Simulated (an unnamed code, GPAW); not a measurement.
# Ca/Cu(111): work function by functional and basis

Wanted: work functions and dipole of Ca/Cu(111), with the cost of each level.

Main program and level: GPAW 26.7.0 and the unnamed code; unnamed-code plane waves; slab in vacuum with a dipole correction, relaxation, in the first sound run; inputs show where later runs differ.

## 1. Set-up

The cell holds 17 atoms: 16 Cu and 1 Ca. Cell: a = 5.105 Å, b = 5.105 Å, c = 23.487 Å, α = 90.0°, β = 90.0°, γ = 60.0°. Vacuum lies along c.

## 2. Relaxing the atoms

The atoms are relaxed first, since the surface dipole, and with it the work function, follows the positions of the outer layers. The lowest 12 atoms are held at bulk positions and keep their forces.

The input, input.yaml:

```yaml
crystal:
  lattice:
    - [5.1053109602, 0.0, 0.0]
    - [2.5526554801, 4.4213289857, 0.0]
    - [0.0, 0.0, 23.4867034153]
  atoms:
    - { symbol: Cu, position: [0.0, 0.0, 0.2980409756] }
    - { symbol: Cu, position: [0.1666666666, 0.1666666666, 0.386782015] }
    - { symbol: Cu, position: [0.3333333334, 0.3333333334, 0.4755230543] }
    - { symbol: Cu, position: [0.0, 0.0, 0.5642640936] }
    - { symbol: Cu, position: [0.0, 0.5, 0.2980409756] }
    - { symbol: Cu, position: [0.1666666666, 0.6666666667, 0.386782015] }
    - { symbol: Cu, position: [0.3333333334, 0.8333333334, 0.4755230543] }
    - { symbol: Cu, position: [0.0, 0.5, 0.5642640936] }
    - { symbol: Cu, position: [0.5, 0.0, 0.2980409756] }
    - { symbol: Cu, position: [0.6666666666, 0.1666666666, 0.386782015] }
    - { symbol: Cu, position: [0.8333333334, 0.3333333334, 0.4755230543] }
    - { symbol: Cu, position: [0.5, 0.0, 0.5642640936] }
    - { symbol: Cu, position: [0.5, 0.5, 0.2980409756] }
    - { symbol: Cu, position: [0.6666666666, 0.6666666667, 0.386782015] }
    - { symbol: Cu, position: [0.8333333333, 0.8333333334, 0.4755230543] }
    - { symbol: Cu, position: [0.5, 0.5, 0.5642640936] }
    - { symbol: Ca, position: [0.0, 0.0, 0.7019590244] }
kpoints:
  mp_grid: { grid: [7, 7, 1] }
hamiltonian:
  xc: pbe
scf:
  occupations: { method: fermi_dirac, width: 0.1 }
efield:
  axis: 3
  dipole_correction: true
  ramp_width: 0.05
relax:
  f_tol: 0.02
  max_steps: 60
  constraints: [{ sites: [0, 1, 2, 4, 5, 6, 8, 9, 10, 12, 13, 14] }]
output:
  write_potential: true
  write_density: true
  volumetric_format: npy
```

Run with:

```console
dft run input.yaml --threads 4 --pin off --max-ram 8192MiB --backend cpu --events-out ev --progress --plain --runs-dir out
```

Numbers of over 12 decimals in the logs are rounded to 6 here.

Log:

```text
Engine: dft, aarch64-unknown-linux-gnu
Pseudopotentials: kind: paw
Pseudopotential: Cu, paw, valence charge 19, recommended cutoff 420 eV (normal), Cu.paw
Pseudopotential: Ca, paw, valence charge 10, recommended cutoff 420 eV (normal), Ca.paw
Functional definition: PBE
  parameter kappa = 0.804
  parameter beta = 0.066725
  exchange = pbe_x(kappa = kappa, mu = beta*pi^2/3)
  correlation = pbe_c(beta = beta)
Crystal: 17 atoms, lattice volume = 530.148 Å³
Basis set: ecut = 420 eV, 10381 PW (Γ), exchange–correlation on 72×72×320 points (8 copies of the dense FFT grid, shifted against one another)
Bands: 189, of which v1, the nominal top of the filled ones, is band 157 counted from 1 (156 counted from 0)
Symmetry: 6 space group operations
Space group: P3m1 (ITA 156), of the structure as read, at distance tolerance 8.1e-5 Å
k-points: 8 of 49 (time reversal used)
Non-local potential: Cu, projectors of the file, l = 0: 3, l = 1: 2, l = 2: 3, l = 3: 1
Non-local potential: Ca, projectors of the file, l = 0: 3, l = 1: 2, l = 2: 2
PAW form: soft (Blöchl's): semilocal exchange-correlation on the pseudo side does not see the compensation charge
PAW one-centre angular grid: Cu, 590 points (default); XC on 64 Gauss nodes
PAW one-centre angular grid: Ca, 110 points (default); XC on 64 Gauss nodes
Initial density: superposition of atomic densities (neutral atoms: chi_scale 0, normalization atom), corrected by the library's trained network
Initial wavefunctions: pseudopotential atomic-orbital guess
Functional: x = pbe(κ = 0.804, μ = 0.219515), c = pbe(β = 0.066725)
SCF iter   1: F=—  HF=-107816.043978 eV  |F-HF|=—  |Δ(HF+E_count)|=         —  Δρ=4.54e-3  dr2=3.04e0  ethr=1.77e-3  p=0.288 e·Å  D=9.82e-2 V/Å  ΔV_dip=-2.31 eV  dr2_dipole=2.52e0  V_vac-E_F(+/−)=2.55/4.86 eV  ⟨swp⟩=8.8  Hψ=6554  notcnv=0  defer=79
efield: sawtooth ramp at fractional position 0.9750 (placed from the atoms, in the widest stretch of the axis that holds none; the zero of the levels goes with the place), width 0.0500; the density the first Hamiltonian is built on has a dipole p = 0.288 e·Å; the dipole correction subtracts the counter field D = 9.82e-2 V/Å, which shifts the + side's vacuum level by -2.31 eV against the − side's; the planar-averaged density in the ramp window peaks in size at 9.0e-5 e/Å³
preconditioner: auto → LDOS  [metal: Δε(μ)=0.093 eV  Ē_g=7.273 eV  σ=0.100 eV  W_gap=0.23  n_scr=126 (ndim 8)  ℏωp=21.9 eV  f_vac=0.551  D(μ)=7.11/eV (n_scr^D=40)  β→1.0]
SCF iter   2: F=—  HF=-107815.962219 eV  |F-HF|=—  |Δ(HF+E_count)|=   8.18e-2  Δρ=2.33e-3  dr2=9.00e-2  ethr=9.67e-4  p=0.229 e·Å  D=7.80e-2 V/Å  ΔV_dip=-1.83 eV  dr2_dipole=6.09e-4  V_vac-E_F(+/−)=2.96/4.80 eV  ⟨swp⟩=2.6  Hψ=1862  notcnv=0  defer=107
SCF iter   3: F=—  HF=-107815.974543 eV  |F-HF|=—  |Δ(HF+E_count)|=   1.23e-2  Δρ=4.10e-3  dr2=8.80e-2  ethr=2.87e-5  p=0.213 e·Å  D=7.27e-2 V/Å  ΔV_dip=-1.71 eV  dr2_dipole=1.65e-2  V_vac-E_F(+/−)=3.06/4.76 eV  ⟨swp⟩=2.0  Hψ=2296  notcnv=0  defer=107
SCF iter   4: F=—  HF=-107815.968925 eV  |F-HF|=—  |Δ(HF+E_count)|=   5.62e-3  Δρ=3.65e-3  dr2=4.84e-2  ethr=2.80e-5  p=0.214 e·Å  D=7.29e-2 V/Å  ΔV_dip=-1.71 eV  dr2_dipole=4.35e-3  V_vac-E_F(+/−)=3.08/4.79 eV  ⟨swp⟩=2.1  Hψ=2751  notcnv=0  defer=107
SCF iter   5: F=—  HF=-107815.960943 eV  |F-HF|=—  |Δ(HF+E_count)|=   7.98e-3  Δρ=3.91e-4  dr2=8.68e-4  ethr=1.54e-5  p=0.212 e·Å  D=7.24e-2 V/Å  ΔV_dip=-1.70 eV  dr2_dipole=1.82e-5  V_vac-E_F(+/−)=3.09/4.79 eV  ⟨swp⟩=2.1  Hψ=2160  notcnv=0  defer=107
SCF iter   6: F=—  HF=-107815.960764 eV  |F-HF|=—  |Δ(HF+E_count)|=   1.78e-4  Δρ=2.67e-4  dr2=3.22e-4  ethr=2.76e-7  p=0.210 e·Å  D=7.18e-2 V/Å  ΔV_dip=-1.69 eV  dr2_dipole=1.40e-7  V_vac-E_F(+/−)=3.10/4.79 eV  ⟨swp⟩=3.5  Hψ=3239  notcnv=0  defer=98
SCF iter   7: F=—  HF=-107815.960760 eV  |F-HF|=—  |Δ(HF+E_count)|=   4.11e-6  Δρ=7.34e-5  dr2=1.03e-4  ethr=1.03e-7  p=0.210 e·Å  D=7.15e-2 V/Å  ΔV_dip=-1.68 eV  dr2_dipole=1.24e-5  V_vac-E_F(+/−)=3.11/4.79 eV  ⟨swp⟩=2.0  Hψ=2102  notcnv=0  defer=98
SCF iter   8: F=—  HF=-107815.960772 eV  |F-HF|=—  |Δ(HF+E_count)|=   1.17e-5  Δρ=6.82e-5  dr2=2.62e-5  ethr=3.28e-8  p=0.209 e·Å  D=7.12e-2 V/Å  ΔV_dip=-1.67 eV  dr2_dipole=1.17e-6  V_vac-E_F(+/−)=3.12/4.79 eV  ⟨swp⟩=2.5  Hψ=2051  notcnv=0  defer=98
SCF iter   9: F=-107815.960773 eV  HF=-107815.960771 eV  |F-HF|=1.90e-6  |Δ(HF+E_count)|=   1.35e-6  Δρ=3.27e-5  dr2=5.66e-6  ethr=3.18e-9  p=0.208 e·Å  D=7.11e-2 V/Å  ΔV_dip=-1.67 eV  dr2_dipole=2.73e-7  V_vac-E_F(+/−)=3.12/4.80 eV  ⟨swp⟩=12.2  Hψ=14527  notcnv=0
WARN: efield: at this solve's end the planar-averaged density reaches 4.96e-5 e/Å³ inside the ramp window [0.9324, 0.0676] (bound 1e-5 e/Å³), and -2.94e-5 e/Å³ on another of its planes; by the running means of the window's planes the mean density over a ramp is at most 2.27e-5 e/Å³, which is held to the bound (the quickstart, § The vacuum guard, A window that rings); the window's nearer edge stands 5.41 Å from this s [...]
SCF 1 converged in 9 iterations: F = -107815.960773 eV  dr2 = 5.66e-6
  greatest PAW one-centre occupation: 1.000 electrons in one spin orbital (limit 2), on the Cu atom at site 12 (counted from 0), in its partial waves of l = 0
relax step   1: F+E_penalty+E_count = -107815.96077258 eV  Δ(F+E_penalty+E_count) = +0.000e0 eV  max|allowed force component| = 1.019e0 eV/Å  Δτ_max = 0.0000 Å  (9 SCF iters, dr2 threshold 1.00e-5 eV, accepted)
Initial density: handed on by an earlier stage of this run
Initial wavefunctions: those handed on with the density
iter 1 solved again at ethr=2.22e-5 eV; its pass at ethr=3.10e-3 eV (dr2=6.96e-2 eV) is discarded
SCF iter   1: F=—  HF=-107816.150081 eV  |F-HF|=—  |Δ(HF+E_count)|=         —  Δρ=2.10e-3  dr2=2.89e-2  ethr=2.22e-5  p=0.208 e·Å  D=7.11e-2 V/Å  ΔV_dip=-1.67 eV  dr2_dipole=2.05e-3  V_vac-E_F(+/−)=3.11/4.78 eV  ⟨swp⟩=2.1  Hψ=5805  notcnv=0  defer=92
efield: sawtooth ramp at fractional position 0.9750 (handed on by an earlier solve), width 0.0500; the density the first Hamiltonian is built on has a dipole p = 0.208 e·Å; the dipole correction subtracts the counter field D = 7.11e-2 V/Å, which shifts the + side's vacuum level by -1.67 eV against the − side's; the planar-averaged density in the ramp window peaks in size at 4.9e-5 e/Å³
preconditioner: auto → LDOS  [metal: Δε(μ)=0.213 eV  Ē_g=7.466 eV  σ=0.100 eV  W_gap=0.48  n_scr=126 (ndim 8)  ℏωp=21.9 eV  f_vac=0.552  D(μ)=5.42/eV (n_scr^D=10)  β→1.0]
[...]
SCF iter   1: F=—  HF=-107816.652070 eV  |F-HF|=—  |Δ(HF+E_count)|=         —  Δρ=4.67e-4  dr2=5.99e-4  ethr=2.02e-6  p=0.269 e·Å  D=9.19e-2 V/Å  ΔV_dip=-2.16 eV  dr2_dipole=1.55e-5  V_vac-E_F(+/−)=2.62/4.78 eV  ⟨swp⟩=3.0  Hψ=2720  notcnv=0  defer=111
efield: sawtooth ramp at fractional position 0.9750 (handed on by an earlier solve), width 0.0500; the density the first Hamiltonian is built on has a dipole p = 0.269 e·Å; the dipole correction subtracts the counter field D = 9.19e-2 V/Å, which shifts the + side's vacuum level by -2.16 eV against the − side's; the planar-averaged density in the ramp window peaks in size at 2.5e-5 e/Å³
preconditioner: auto → LDOS  [metal: Δε(μ)=0.128 eV  Ē_g=7.597 eV  σ=0.100 eV  W_gap=0.31  n_scr=126 (ndim 8)  ℏωp=21.9 eV  f_vac=0.557  D(μ)=5.99/eV (n_scr^D=16)  β→1.0]
SCF iter   2: F=—  HF=-107816.651867 eV  |F-HF|=—  |Δ(HF+E_count)|=   2.03e-4  Δρ=2.41e-4  dr2=2.42e-4  ethr=1.91e-7  p=0.269 e·Å  D=9.18e-2 V/Å  ΔV_dip=-2.16 eV  dr2_dipole=3.63e-6  V_vac-E_F(+/−)=2.63/4.78 eV  ⟨swp⟩=2.0  Hψ=2905  notcnv=0  defer=111
SCF iter   3: F=—  HF=-107816.651882 eV  |F-HF|=—  |Δ(HF+E_count)|=   1.52e-5  Δρ=3.20e-4  dr2=3.48e-4  ethr=7.71e-8  p=0.269 e·Å  D=9.18e-2 V/Å  ΔV_dip=-2.16 eV  dr2_dipole=1.00e-7  V_vac-E_F(+/−)=2.63/4.78 eV  ⟨swp⟩=2.0  Hψ=2601  notcnv=0  defer=111
SCF iter   4: F=—  HF=-107816.651818 eV  |F-HF|=—  |Δ(HF+E_count)|=   6.43e-5  Δρ=9.70e-5  dr2=3.86e-5  ethr=7.71e-8  p=0.269 e·Å  D=9.18e-2 V/Å  ΔV_dip=-2.16 eV  dr2_dipole=6.34e-7  V_vac-E_F(+/−)=2.63/4.78 eV  ⟨swp⟩=2.0  Hψ=2017  notcnv=0  defer=111
SCF iter   5: F=—  HF=-107816.651648 eV  |F-HF|=—  |Δ(HF+E_count)|=   1.70e-4  Δρ=4.89e-5  dr2=8.76e-6  ethr=1.23e-8  p=0.269 e·Å  D=9.18e-2 V/Å  ΔV_dip=-2.16 eV  dr2_dipole=4.03e-7  V_vac-E_F(+/−)=2.63/4.78 eV  ⟨swp⟩=2.0  Hψ=2091  notcnv=0  defer=111
SCF iter   6: F=—  HF=-107816.651647 eV  |F-HF|=—  |Δ(HF+E_count)|=   1.39e-6  Δρ=1.14e-5  dr2=9.42e-7  ethr=2.79e-9  p=0.269 e·Å  D=9.18e-2 V/Å  ΔV_dip=-2.16 eV  dr2_dipole=2.44e-7  V_vac-E_F(+/−)=2.63/4.78 eV  ⟨swp⟩=2.0  Hψ=2135  notcnv=0  defer=111
SCF iter   7: F=—  HF=-107816.651647 eV  |F-HF|=—  |Δ(HF+E_count)|=   9.68e-8  Δρ=5.49e-6  dr2=1.30e-7  ethr=3.00e-10  p=0.269 e·Å  D=9.18e-2 V/Å  ΔV_dip=-2.16 eV  dr2_dipole=1.57e-8  V_vac-E_F(+/−)=2.63/4.78 eV  ⟨swp⟩=2.5  Hψ=2378  notcnv=0  defer=111
SCF iter   8: F=-107816.651647 eV  HF=-107816.651647 eV  |F-HF|=1.99e-8  |Δ(HF+E_count)|=   3.01e-9  Δρ=2.73e-6  dr2=2.74e-8  ethr=3.18e-11  p=0.269 e·Å  D=9.18e-2 V/Å  ΔV_dip=-2.16 eV  dr2_dipole=4.26e-10  V_vac-E_F(+/−)=2.63/4.78 eV  ⟨swp⟩=10.0  Hψ=10914  notcnv=0
SCF 7 converged in 8 iterations: F = -107816.651647 eV  dr2 = 2.74e-8
relax step   7: F+E_penalty+E_count = -107816.65164694 eV  Δ(F+E_penalty+E_count) = -3.560e-4 eV  max|allowed force component| = 9.936e-3 eV/Å  Δτ_max = 0.0072 Å  (8 SCF iters, accepted)
NSCF: frozen V_eff on 8 k-points
the band table was solved once a step of the walk had ended and its energy, with any forces and stress, was formed, with the checks that follow a solve (6540 applications of the Hamiltonian). They found nothing against the state; the energy, forces and stress were not computed again (output.eigenvalues in the input reference)
WARN: The output density's exchange-correlation potential varies sharply where the density is thin. Do not read a vacuum level from v_tot or v_xc, or from such a field of the output density. On a cell that repeats whose density bears no net charge and no dipole along the vacuum's axis use v_es (v_loc + v_h of the components); under efield.dipole_correction with no amplitude use v_es + v_field, which holds any externa [...]
SCF converged after 8 iterations
Free energy (F): -107816.651647 eV
Harris-Foulkes:  -107816.651647 eV  (|F-HF|=1.99e-8)
Internal energy: -107816.442168 eV  (E = F + TS)
E sigma→0 (E₀):  -107816.546907 eV
Entropy (-TS):   -0.209479 eV (-12.322 meV/atom)
Fermi energy:    4.428143 eV
Dipole field:    D = 0.091848 V/Å  (p = 0.269094 e·Å, saw-weighted, corrected)
Work function:   Φ+ = 2.6257 eV   Φ− = 4.7830 eV
Levels:          The Fermi level and band energies are counted from a zero that moves with the ramp; work functions are not
--- Per-component energies (eV) ---
  E_band       = -9669.130721
  E_kinetic    = 5069.082036
  E_local      = -681428.355101  (includes V_loc(G=0)·N_el)
  E_nonlocal   = 6311.704923
  E_hartree    = 334829.996797
  E_xc         = -1561.084119
  E_vxc        = -2007.842662  (∫ρ·V_xc dr)
  E_paw        = -27475.449521  (= ΣΔE_a)
  E_vpaw       = -7314.897685  (= ΣTr[D̂ρ^β])
  E_aug_tail   = 0.004340  (compensation charges beyond the density's cutoff)
  E_efield     = 0.012358  (sawtooth field / dipole correction)
  E_vefield    = 41.255372  (∫n·V_field dr)
  E_ewald      = 256437.646119
  E_smearing   = -0.209479  (= −TS)
  E_closure    = -0.000000  (closes the sum)
  Σ components = -107816.651647   (vs F -107816.651647, Δ=0.00e0)
--- Forces (eV/Å), atoms counted from 1 ---
  atom   1  Cu    -0.00000000    -0.00000000     0.00497325
  atom   2  Cu     0.00426449     0.00246210     0.01490888
  atom   3  Cu     0.00000000     0.00000000     0.32029533
  atom   4  Cu     0.00000000     0.00000000     0.00993594
  atom   5  Cu     0.00286822    -0.00165597    -0.00500199
  atom   6  Cu    -0.00000000    -0.00492420     0.01490888
  atom   7  Cu     0.27782559    -0.16040268    -0.12397206
  atom   8  Cu     0.00089158    -0.00051476    -0.00158009
  atom   9  Cu    -0.00000000     0.00331193    -0.00500199
  atom  10  Cu    -0.00426449     0.00246210     0.01490888
  atom  11  Cu     0.00000000     0.32080536    -0.12397206
  atom  12  Cu     0.00000000     0.00102951    -0.00158009
  atom  13  Cu    -0.00286822    -0.00165597    -0.00500199
  atom  14  Cu    -0.00000000    -0.00000000     0.02103188
  atom  15  Cu    -0.27782559    -0.16040268    -0.12397206
  atom  16  Cu    -0.00089158    -0.00051476    -0.00158009
  atom  17  Ca    -0.00000000    -0.00000000    -0.00931543
  max |Σ_I F_I| component: 1.48e-5 eV/Å
--- Band table (eV; the first three rows and the last of 8) ---
  k-point 0: bands = [... 153 lower, 3.9917, 3.9917, 4.0830, 4.4784, 4.9096, 4.9096, 5.1220, 5.5260, ... 28 higher]
  k-point 1: bands = [... 153 lower, 3.8695, 3.9544, 4.0940, 4.1480, 4.6884, 4.7385, 4.8444, 4.9445, ... 28 higher]
  k-point 2: bands = [... 153 lower, 3.4188, 3.9697, 4.1875, 4.2023, 4.5040, 4.6709, 4.6822, 5.3462, ... 28 higher]
  k-point 7: bands = [... 153 lower, 2.8899, 3.1552, 3.6756, 3.7090, 4.5216, 5.2746, 5.4085, 5.4697, ... 28 higher]
--- Relaxed structure (7 steps of the walk, 7 accepted, 0 SCFs on fresh bases) ---
  F+E_penalty+E_count = -107816.65164694 eV   max|allowed force component| = 9.936e-3 eV/Å
  atoms:
    - { symbol: Cu, position: [-1.3061447347913529e-17, -3.201335134202249e-17, 0.2980409756] }
    - { symbol: Cu, position: [0.166667, 0.166667, 0.386782015] }
    - { symbol: Cu, position: [0.333333, 0.333333, 0.4755230543] }
    - { symbol: Cu, position: [-1.675376673038758e-17, -3.201335134202249e-17, 0.557035] }
    - { symbol: Cu, position: [-2.7755575615628914e-17, 0.500000, 0.2980409756] }
    - { symbol: Cu, position: [0.166667, 0.666667, 0.386782015] }
    - { symbol: Cu, position: [0.333333, 0.833333, 0.4755230543] }
    - { symbol: Cu, position: [-0.000168806, 0.500084, 0.569594] }
    - { symbol: Cu, position: [0.500000, -1.6774996104001728e-17, 0.2980409756] }
    - { symbol: Cu, position: [0.666667, 0.166667, 0.386782015] }
    - { symbol: Cu, position: [0.833333, 0.333333, 0.4755230543] }
    - { symbol: Cu, position: [0.500084, -0.000168806, 0.569594] }
    - { symbol: Cu, position: [0.500000, 0.500000, 0.2980409756] }
    - { symbol: Cu, position: [0.666667, 0.666667, 0.386782015] }
    - { symbol: Cu, position: [0.833333, 0.833333, 0.4755230543] }
    - { symbol: Cu, position: [0.500084, 0.500084, 0.569594] }
    - { symbol: Ca, position: [-3.193009017029016e-17, -3.201335134202249e-17, 0.665016] }
```

Elapsed: 6.1 min, on 4 threads of Arm Neoverse N1, shared host; peak memory 2.3 GiB; 23 min of CPU time.

Relaxation path:

```tsv
step	energy less that of the first step (eV)	largest force component (eV/Å)
1	0.0000	1.0192
2	-0.1839	1.0269
3	-0.3966	0.9120
4	-0.5631	0.6057
5	-0.6721	0.2719
6	-0.6905	0.0558
7	-0.6909	0.0099
```

Forces are held to the 6 operations that the run works with; a distortion that breaks them can't arise in this run.

The atoms that moved most (Å):

```tsv
atom	dx	dy	dz	length
Ca17	0.000	0.000	-0.868	0.868
Cu4	0.000	0.000	-0.170	0.170
Cu12	0.000	-0.001	0.125	0.125
Cu8	-0.001	0.000	0.125	0.125
Cu16	0.001	0.000	0.125	0.125
```

Numbers from this step:

```
free energy             : -107816.6516 eV
smearing term TS        : 0.2095 eV
symmetry operations     : 6
upper work function     : 2.626 eV
lower work function     : 4.783 eV
dipole along the normal : 0.2691 e·Å
dipole field            : 0.09185 V/Å
vacuum level above      : 7.054 eV
vacuum level below      : 9.211 eV
```

The electrostatic potential energy of an electron (with the applied field's), less the Fermi level, planar mean oscillates, so the rows of the table below give means over windows of 2.2 Å about each position, cut where the curve ends. Its maxima inside the range that stand out by 2 % of the span (Å: eV): 0.7: 4.78, 8.1: -0.0848, 10.1: -0.0321, 12.2: -0.0301, 14.5: 1.17. Its minima: 7.0: -17.3, 9.1: -17.5, 11.2: -17.5, 13.4: -16.8, 15.7: -4.65.

Electrostatic potential energy of an electron (with the applied field's), less the Fermi level, planar mean against z; means over each step:

```tsv
z (Å)	electrostatic potential energy of an electron (with the applied field's), less the Fermi level, planar mean (eV)
1.10	4.64
3.30	4.77
5.50	1.71
7.70	-9.05
9.90	-9.21
12.10	-8.82
14.30	-5.13
16.50	-1.02
18.70	2.45
20.90	2.62
23.10	2.76
```

The valence density, planar mean by z:

z (Å), valence density, planar mean (e/Å³) and a bar:
```
      3.5       0.00 
      4.0       0.00 
      4.5       0.00 
      5.0       0.01 
      5.5       0.03 
      6.0       0.13 #
      6.5       0.98 ######
      7.0       4.55 ##############################
      7.5       0.97 ######
      8.0       0.25 ##
      8.5       0.66 ####
      9.0       4.30 ############################
      9.5       1.48 ##########
     10.0       0.26 ##
     10.5       0.49 ###
     11.0       3.75 #########################
     11.5       2.15 ##############
     12.0       0.29 ##
     12.5       0.36 ##
     13.0       2.40 ################
     13.5       3.47 #######################
     14.0       0.47 ###
     14.5       0.12 #
     15.0       0.15 #
     15.5       0.36 ##
     16.0       0.25 ##
     16.5       0.05 
     17.0       0.01 
     17.5       0.01 
     18.0       0.00 
     18.5       0.00 
     19.0       0.00 
     19.5       0.00
```

The relaxation lowered the energy of the cell by 0.691 eV.

(Part 1 of 3 ends here.)

[Logs are printed without paths, hosts, clocks, repeated set-up lines and the standing remarks that a program may print on its own settings, such as how far it seeks lower states.]

[Hosts, paths, dates, database ids (printed as entryN), source tags and the programs' standing remarks are cut or masked in the printed files.]
